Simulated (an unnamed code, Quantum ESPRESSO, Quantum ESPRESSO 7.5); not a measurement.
# Ballistic transmission: Ir chain with a S atom on top of one atom

Aim: the zero-bias transmission with pwcond for this junction: Ir chain with a S atom on top of one atom.

Main program and level: Quantum ESPRESSO 7.5; plane-wave DFT, PBE, GBRV ultrasoft pseudopotentials (cross-check by the unnamed code with PAW datasets).

## Step 1: Starting point

The cell holds 16 atoms: 15 Ir and 1 S. Its edges and angles: a = 7.500 Å, b = 7.500 Å, c = 34.500 Å, α = 90.0°, β = 90.0°, γ = 90.0°. Regions: left lead, 7 atoms (7 Ir); channel, 2 atoms (1 Ir and 1 S); right lead, 7 atoms (7 Ir). Vacuum lies along a and b. The structure is stacked along c, and the current runs across the ab planes.

This run has no spin polarisation although its electron count is odd. A spin-polarised state was not tried and may lie lower.

## Step 2: Self-consistent run

One periodic cell holds a stretch of lead, the junction and more lead; the atoms stay as built.

scf.in

```
&control
  prefix = 'scf'
  outdir = './out'
  pseudo_dir = './pseudo'
  calculation = 'scf'
  tprnfor = .true.
/
&system
  ibrav = 0
  nat = 16
  ntyp = 2
  ecutwfc = 34
  ecutrho = 170
  occupations = 'smearing'
  smearing = 'mv'
  degauss = 0.01
/
&electrons
  conv_thr = 1e-07
  mixing_beta = 0.25
  electron_maxstep = 120
  mixing_mode = 'local-TF'
/
ATOMIC_SPECIES
  Ir  192.2170  ir_pbe_v1.2.uspp.F.UPF
  S   32.0600  s_pbe_v1.4.uspp.F.UPF
CELL_PARAMETERS angstrom
  7.50000000000000 0.00000000000000 0.00000000000000
  0.00000000000000 7.50000000000000 0.00000000000000
  0.00000000000000 0.00000000000000 34.49999999999999
ATOMIC_POSITIONS crystal
  Ir  0.500000000000 0.500000000000 0.000000000000
  Ir  0.500000000000 0.500000000000 0.066666666667
  Ir  0.500000000000 0.500000000000 0.133333333333
  Ir  0.500000000000 0.500000000000 0.200000000000
  Ir  0.500000000000 0.500000000000 0.266666666667
  Ir  0.500000000000 0.500000000000 0.333333333333
  Ir  0.500000000000 0.500000000000 0.400000000000
  Ir  0.500000000000 0.500000000000 0.466666666667
  S   0.768773333000 0.500000000000 0.466666666667
  Ir  0.500000000000 0.500000000000 0.533333333333
  Ir  0.500000000000 0.500000000000 0.600000000000
  Ir  0.500000000000 0.500000000000 0.666666666667
  Ir  0.500000000000 0.500000000000 0.733333333333
  Ir  0.500000000000 0.500000000000 0.800000000000
  Ir  0.500000000000 0.500000000000 0.866666666667
  Ir  0.500000000000 0.500000000000 0.933333333333
K_POINTS automatic
  1 1 3 0 0 0
```

Command:

```sh
$ OMP_NUM_THREADS=1 mpirun -n 4 pw.x -nk 1 -in scf.in > scf.out
```

What it wrote:

```text
Program PWSCF v.7.5 starts
[citation notice left out]

     Parallel version (MPI & OpenMP), running on       4 processor cores
     Number of MPI processes:                 4
     Threads/MPI process:                     1

     MPI processes distributed on     1 nodes
[...]
Current dimensions of program PWSCF are:
     Max number of different atomic species (ntypx) = 10
     Max number of k-points (npk) =  40000
     Max angular momentum in pseudopotentials (lmaxx) =  4
     Message from routine setup:
     using ibrav=0 with symmetry is DISCOURAGED, use correct ibrav instead

     R & G space division:  proc/nbgrp/npool/nimage =       4
     Subspace diagonalization in iterative solution of the eigenvalue problem:
     a serial algorithm will be used

     Parallelization info
     --------------------
     sticks:   dense  smooth     PW     G-vecs:    dense   smooth      PW
     Min         677     544    138               122569    87698   11160
     Max         678     545    139               122590    87713   11173
     Sum        2709    2177    553               490299   350819   44665

     Using Slab Decomposition

     bravais-lattice index     =            0
     lattice parameter (alat)  =      14.1729  a.u.
     unit-cell volume          =   13095.9866 (a.u.)^3
     number of atoms/cell      =           16
     number of atomic types    =            2
     number of electrons       =       231.00
     number of Kohn-Sham states=          139
     kinetic-energy cutoff     =      34.0000  Ry
     charge density cutoff     =     170.0000  Ry
     scf convergence threshold =      1.0E-07
     mixing beta               =       0.2500
     number of iterations used =            8  local-TF  mixing
     Exchange-correlation=  SLA  PW   PBX  PBC
                           (   1   4   3   4   0   0   0)

     celldm(1)=  14.172946  celldm(2)=   0.000000  celldm(3)=   0.000000
     celldm(4)=   0.000000  celldm(5)=   0.000000  celldm(6)=   0.000000

     crystal axes: (cart. coord. in units of alat)
               a(1) = (   1.000000   0.000000   0.000000 )
               a(2) = (   0.000000   1.000000   0.000000 )
               a(3) = (   0.000000   0.000000   4.600000 )

     reciprocal axes: (cart. coord. in units 2 pi/alat)
               b(1) = (  1.000000  0.000000  0.000000 )
               b(2) = (  0.000000  1.000000  0.000000 )
               b(3) = (  0.000000  0.000000  0.217391 )

     PseudoPot. # 1 for Ir read from file:
     ./pseudo/ir_pbe_v1.2.uspp.F.UPF
     Pseudo is Ultrasoft + core correction, Zval = 15.0
     Generated by new atomic code, or converted to UPF format
     Using radial grid of  983 points,  7 beta functions with:
                l(1) =   0
                l(2) =   0
                l(3) =   1
                l(4) =   1
                l(5) =   1
                l(6) =   2
                l(7) =   2
     Q(r) pseudized with  8 coefficients,  rinner =    1.400   1.400   1.400
                                                       1.400   1.400

     PseudoPot. # 2 for S  read from file:
     ./pseudo/s_pbe_v1.4.uspp.F.UPF
     Pseudo is Ultrasoft + core correction, Zval =  6.0
     Generated by new atomic code, or converted to UPF format
     Using radial grid of  907 points,  6 beta functions with:
                l(1) =   0
                l(2) =   0
                l(3) =   1
                l(4) =   1
                l(5) =   2
                l(6) =   2
     Q(r) pseudized with  8 coefficients,  rinner =    1.300   1.300   1.300
                                                       1.300   1.300

     atomic species   valence    mass     pseudopotential
     Ir               15.00   192.21700     Ir( 1.00)
     S                 6.00    32.06000     S ( 1.00)

      2 Sym. Ops. (no inversion) found

   Cartesian axes

     site n.     atom                  positions (alat units)
         1        Ir     tau(   1) = (   0.5000000   0.5000000   0.0000000  )
         2        Ir     tau(   2) = (   0.5000000   0.5000000   0.3066667  )
         3        Ir     tau(   3) = (   0.5000000   0.5000000   0.6133333  )
         4        Ir     tau(   4) = (   0.5000000   0.5000000   0.9200000  )
         5        Ir     tau(   5) = (   0.5000000   0.5000000   1.2266667  )
         6        Ir     tau(   6) = (   0.5000000   0.5000000   1.5333333  )
         7        Ir     tau(   7) = (   0.5000000   0.5000000   1.8400000  )
         8        Ir     tau(   8) = (   0.5000000   0.5000000   2.1466667  )
         9        S      tau(   9) = (   0.7687733   0.5000000   2.1466667  )
        10        Ir     tau(  10) = (   0.5000000   0.5000000   2.4533333  )
        11        Ir     tau(  11) = (   0.5000000   0.5000000   2.7600000  )
        12        Ir     tau(  12) = (   0.5000000   0.5000000   3.0666667  )
        13        Ir     tau(  13) = (   0.5000000   0.5000000   3.3733333  )
        14        Ir     tau(  14) = (   0.5000000   0.5000000   3.6800000  )
        15        Ir     tau(  15) = (   0.5000000   0.5000000   3.9866667  )
        16        Ir     tau(  16) = (   0.5000000   0.5000000   4.2933333  )

     number of k points=     2  Marzari-Vanderbilt smearing, width (Ry)=  0.0100
                       cart. coord. in units 2pi/alat
        k(    1) = (   0.0000000   0.0000000   0.0000000), wk =   0.6666667
        k(    2) = (   0.0000000   0.0000000   0.0724638), wk =   1.3333333

     Dense  grid:   490299 G-vectors     FFT dimensions: (  60,  60, 288)

     Smooth grid:   350819 G-vectors     FFT dimensions: (  54,  54, 243)

     Estimated max dynamical RAM per process >     741.99 MB

     Estimated total dynamical RAM >       2.90 GB

     Initial potential from superposition of free atoms

     starting charge     223.4995, renormalised to     231.0000

     negative rho (up, down):  5.616E+00 0.000E+00
     Starting wfcs are  184 randomized atomic wfcs

     total cpu time spent up to now is        5.1 secs

     per-process dynamical memory:   183.9 Mb

     Self-consistent Calculation

     iteration #  1     ecut=    34.00 Ry     beta= 0.25
     Davidson diagonalization with overlap
     ethr =  1.00E-02,  avg # of iterations =  2.0

     negative rho (up, down):  5.626E+00 0.000E+00

     total cpu time spent up to now is       16.8 secs

     total energy              =   -2748.50255749 Ry
     estimated scf accuracy    <     160.12216868 Ry

     iteration #  2     ecut=    34.00 Ry     beta= 0.25
[...]
negative rho (up, down):  5.669E+00 0.000E+00

[...]
iteration # 12     ecut=    34.00 Ry     beta= 0.25
[...]
negative rho (up, down):  4.987E+00 0.000E+00

[...]
total energy              =   -2746.52730666 Ry
     estimated scf accuracy    <       0.01642997 Ry

     iteration # 13     ecut=    34.00 Ry     beta= 0.25
[...]
negative rho (up, down):  4.900E+00 0.000E+00

[...]
total energy              =   -2746.52551527 Ry
     estimated scf accuracy    <       0.01101652 Ry

     iteration # 14     ecut=    34.00 Ry     beta= 0.25
[...]
negative rho (up, down):  4.884E+00 0.000E+00

[...]
total energy              =   -2746.52554552 Ry
     estimated scf accuracy    <       0.00337940 Ry

[...]
iteration # 23     ecut=    34.00 Ry     beta= 0.25
[...]
negative rho (up, down):  4.846E+00 0.000E+00

[...]
total energy              =   -2746.52503096 Ry
     estimated scf accuracy    <       0.00001980 Ry

     iteration # 24     ecut=    34.00 Ry     beta= 0.25
[...]
negative rho (up, down):  4.846E+00 0.000E+00

[...]
total energy              =   -2746.52503157 Ry
     estimated scf accuracy    <       0.00000286 Ry

     iteration # 25     ecut=    34.00 Ry     beta= 0.25
[...]
negative rho (up, down):  4.846E+00 0.000E+00

[...]
total energy              =   -2746.52503279 Ry
     estimated scf accuracy    <       0.00000153 Ry

     iteration # 26     ecut=    34.00 Ry     beta= 0.25
[...]
negative rho (up, down):  4.846E+00 0.000E+00

[...]
total energy              =   -2746.52503328 Ry
     estimated scf accuracy    <       0.00000080 Ry

     iteration # 27     ecut=    34.00 Ry     beta= 0.25
[...]
negative rho (up, down):  4.847E+00 0.000E+00

[...]
total energy              =   -2746.52503370 Ry
     estimated scf accuracy    <       0.00000075 Ry

     iteration # 28     ecut=    34.00 Ry     beta= 0.25
[...]
negative rho (up, down):  4.847E+00 0.000E+00

[...]
total energy              =   -2746.52503372 Ry
     estimated scf accuracy    <       0.00000011 Ry

     iteration # 29     ecut=    34.00 Ry     beta= 0.25
[...]
negative rho (up, down):  4.847E+00 0.000E+00

[...]
total energy              =   -2746.52503364 Ry
     estimated scf accuracy    <       0.00000013 Ry

     iteration # 30     ecut=    34.00 Ry     beta= 0.25
[...]
negative rho (up, down):  4.847E+00 0.000E+00

[...]
End of self-consistent calculation

          k = 0.0000 0.0000 0.0000 ( 43825 PWs)   bands (ev):

   -52.5082 -52.3115 -52.2170 -52.1578 -52.0089 -51.9482 -51.8611 -51.5623
   -51.4704 -51.1911 -51.1388 -51.0588 -50.7481 -50.7050 -50.4886 -50.4563
   -50.4520 -50.4485 -50.4449 -50.4371 -50.4302 -50.4274 -50.4107 -50.4067
   -50.3893 -50.3783 -50.3632 -50.3582 -50.3498 -50.3367 -50.3222 -50.3122
   -50.2976 -50.2845 -50.2781 -50.2649 -50.2579 -50.2474 -50.2412 -50.2319
   -50.2263 -50.2075 -50.2029 -50.1658 -50.1628 -15.3196  -9.4188  -9.0699
    -8.9883  -7.9910  -7.9558  -7.7414  -7.0908  -6.6648  -6.5534  -6.5486
    -6.3865  -6.2903  -6.2839  -6.2619  -6.2248  -6.2127  -6.1582  -5.7963
    -5.6439  -5.5670  -5.5602  -4.9456  -4.7184  -4.6589  -4.6426  -4.3373
    -4.3204  -4.2612  -4.1885  -4.1806  -4.0625  -4.0125  -3.8480  -3.7867
    -3.7806  -3.7385  -3.7367  -3.6727  -3.6568  -3.6051  -3.5824  -3.5762
    -3.5600  -3.5407  -3.5383  -3.5343  -3.4231  -3.4227  -3.3442  -3.3110
    -3.1632  -3.1630  -3.1416  -3.0157  -2.9809  -2.9766  -2.8417  -2.8028
    -2.7168  -2.7066  -2.6504  -2.6092  -2.5838  -2.5311  -2.4929  -2.4857
    -2.4593  -2.4269  -2.3718  -2.3571  -2.3470  -2.3299  -2.3276  -2.3111
    -2.1226  -2.1171  -2.0229  -1.7917  -1.5962  -1.4561  -1.3268  -1.1646
    -1.1476  -1.0962  -1.0074  -0.9499  -0.3622  -0.3323  -0.2569   0.8716
     0.9815   1.1067   1.1608

          k = 0.0000 0.0000 0.0725 ( 43841 PWs)   bands (ev):

   -52.5083 -52.3038 -52.2453 -52.1116 -52.0104 -52.0088 -51.7914 -51.6435
   -51.3845 -51.2293 -51.1911 -50.9703 -50.8341 -50.6312 -50.5305 -50.4563
   -50.4519 -50.4485 -50.4450 -50.4304 -50.4278 -50.4129 -50.4106 -50.4067
   -50.3896 -50.3784 -50.3636 -50.3628 -50.3498 -50.3372 -50.3223 -50.3116
   -50.2977 -50.2852 -50.2782 -50.2641 -50.2577 -50.2478 -50.2412 -50.2318
   -50.2264 -50.2075 -50.2029 -50.1658 -50.1628 -15.3196  -9.3874  -9.2241
    -8.7487  -8.3870  -7.7887  -7.4498  -7.0934  -6.8611  -6.6719  -6.5410
    -6.5166  -6.4135  -6.3996  -6.2107  -6.1550  -6.0641  -5.8994  -5.8444
    -5.5916  -5.4397  -5.3262  -5.0889  -5.0113  -4.8872  -4.5260  -4.3286
    -4.3243  -4.2987  -4.2117  -4.1472  -4.0499  -3.9457  -3.8920  -3.8160
    -3.7835  -3.7809  -3.7395  -3.7341  -3.6646  -3.6598  -3.5896  -3.5535
    -3.5279  -3.4861  -3.4413  -3.4340  -3.3282  -3.2968  -3.2796  -3.1754
    -3.1682  -3.1411  -3.1238  -3.0355  -2.9978  -2.9480  -2.8983  -2.8531
    -2.8391  -2.7742  -2.7106  -2.6797  -2.6454  -2.5789  -2.5679  -2.4665
    -2.4512  -2.4136  -2.3890  -2.3494  -2.3436  -2.3206  -2.3176  -2.3121
    -2.0563  -1.9329  -1.8450  -1.8333  -1.6527  -1.6011  -1.4577  -1.4411
    -1.4279  -0.8406  -0.7113  -0.5574  -0.4379  -0.4207  -0.1469   0.4012
     0.9541   1.0044   1.1785

     the Fermi energy is    -2.3647 ev

!    total energy              =   -2746.52503372 Ry
     estimated scf accuracy    <       0.00000004 Ry
     smearing contrib. (-TS)   =      -0.00920757 Ry
     internal energy E=F+TS    =   -2746.51582615 Ry

     The total energy is F=E-TS. E is the sum of the following terms:
     one-electron contribution =   -3238.47200595 Ry
     hartree contribution      =    1619.48770927 Ry
     xc contribution           =    -760.56364474 Ry
     ewald contribution        =    -366.96788473 Ry

     convergence has been achieved in  30 iterations

     negative rho (up, down):  4.847E+00 0.000E+00

     Forces acting on atoms (cartesian axes, Ry/au):

     atom    1 type  1   force =     0.00156627    0.00000000    0.00258316
     atom    2 type  1   force =    -0.00155931    0.00000000    0.00314109
     atom    3 type  1   force =     0.00051212    0.00000000   -0.00382712
     atom    4 type  1   force =    -0.00136263    0.00000000   -0.00355025
     atom    5 type  1   force =     0.00070355    0.00000000    0.00848020
     atom    6 type  1   force =    -0.00899335    0.00000000    0.00248946
     atom    7 type  1   force =     0.01301226    0.00000000   -0.06988124
     atom    8 type  1   force =    -0.10083189    0.00000000   -0.00001001
     atom    9 type  2   force =     0.09307251    0.00000000    0.00006883
     atom   10 type  1   force =     0.01301281    0.00000000    0.06986691
     atom   11 type  1   force =    -0.00899299    0.00000000   -0.00248773
     atom   12 type  1   force =     0.00070328    0.00000000   -0.00848014
     atom   13 type  1   force =    -0.00136219    0.00000000    0.00353166
     atom   14 type  1   force =     0.00051206    0.00000000    0.00380288
     atom   15 type  1   force =    -0.00155906    0.00000000   -0.00315318
     atom   16 type  1   force =     0.00156656    0.00000000   -0.00257454

     Total force =     0.171328     Total SCF correction =     0.000527

[...]
=------------------------------------------------------------------------------=
   JOB DONE.
=------------------------------------------------------------------------------=
```

Wall time 5.2 min (4 MPI ranks of Arm Neoverse V2, shared host); peak memory 2.9 GiB.

This step gave:

- free energy: -37368.3768 eV
- Fermi energy: -2.365 eV

The program's own clock; routines nest. Time by routine:

| routine | wall time (s) | calls |
| --- | --- | --- |
| PWSCF | 312 | 1 |
| electrons | 304.1 | 1 |
| c_bands | 201.7 | 30 |
| cegterg | 197.5 | 60 |
| h_psi | 116.3 | 229 |
| fftw | 85.15 | 43534 |
| vloc_psi | 73.83 | 229 |
| sum_band | 55.86 | 30 |
| calbec | 31.83 | 297 |
| newd | 26.51 | 31 |
| h_psi:calbec | 20.84 | 229 |
| add_vuspsi | 20.59 | 229 |
| s_psi | 20.54 | 229 |
| mix_rho | 18.08 | 30 |

The run needed 30 iterations to bring the estimated error under 1e-07 Ry; the largest force on any atom, held or free, is 2.59 eV/Å.

(Part 1 of 4 ends here.)

[Logs are printed without paths, hosts, clocks, repeated set-up lines and the standing remarks that a program may print on its own settings, such as how far it seeks lower states.]

[Hosts, paths, dates, database ids (printed as entryN), source tags and the programs' standing remarks are cut or masked in the printed files.]

[Maps of the electrostatic potential energy from the unnamed code leave out the sawtooth potential of an applied field or a dipole correction, so their vacuum need not be flat; planar profiles and work functions include it.]
